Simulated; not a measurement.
# Calculated records

```json
{"subject": "TiTe2 monolayer (2H): from the cell to its phonons", "lattice_ang": [[3.6095, -0.0, 0.0], [-1.8048, 3.1259, 0.0], [0.0, 0.0, 31.0]], "atoms": [["Ti", 0.3333, 0.6667, 0.3226], ["Te", 0.6667, 0.3333, 0.3801], ["Te", 0.6667, 0.3333, 0.2651]], "method": "DFT LDA, scalar-relativistic, plane waves, PAW; PAW set soft_1", "program": "unnamed code", "settings_of_one_run": "cutoff 420 eV, 20×20×1 k-mesh, 4×4×1 q-mesh, Methfessel-Paxton occupations, smearing width 0.2 eV, PAW set soft 1", "cost": "5 runs, 30 min in all on 4 threads of Arm Neoverse V1, shared host (the runs of this entry)", "notes": "Values taken over the cell’s volume include its vacuum. The program’s warnings: symmetry narrowed by fft grid. With no gap, or one that is small against the smearing, the frequencies hang on the k mesh and the smearing, most of all near Kohn anomalies. In a sheet or slab the interpolated bending branch near Γ is rough, since the rotational sum rule isn’t imposed. A semilocal functional can close a gap that the real compound would have, so the metallic treatment may be an artefact of the level. Spin-orbit coupling is left out, which can matter for the heavy elements here. The PAW files were made for PBE and serve the other functionals too. The starting cell was built on a prototype and not taken from a measurement. These are harmonic frequencies at zero temperature: anharmonic shifts, linewidths and thermal expansion are left out.", "results": {"space_group_after_relaxation_within_0p01_a": "P-6m2", "area_per_atom": "3.76 Å²", "electronic_character": "no gap on this mesh", "highest_optical_mode_at_the_zone_centre_no_lo_to_term": "261 cm⁻¹", "lowest_optical_zone_centre_mode": "63.9 cm⁻¹", "lowest_mode_on_the_q_mesh_acoustic_modes_at_gamma_apart": "28.5 cm⁻¹", "highest_frequency_on_the_path_or_at_a_solved_wavevector": "278 cm⁻¹", "zero_point_energy_per_atom": "24.5 meV", "heat_capacity_at_300_k": "23.9 J/(mol atoms K)", "vibrational_entropy_at_300_k": "41.0 J/(mol atoms K)", "imaginary_modes_on_the_4x4x1_q_mesh": "none"}}
```

[Logs are printed without paths, hosts, clocks, repeated set-up lines and the standing remarks that a program may print on its own settings, such as how far it seeks lower states.]

[Hosts, paths, dates, database ids (printed as entryN), source tags and the programs' standing remarks are cut or masked in the printed files.]
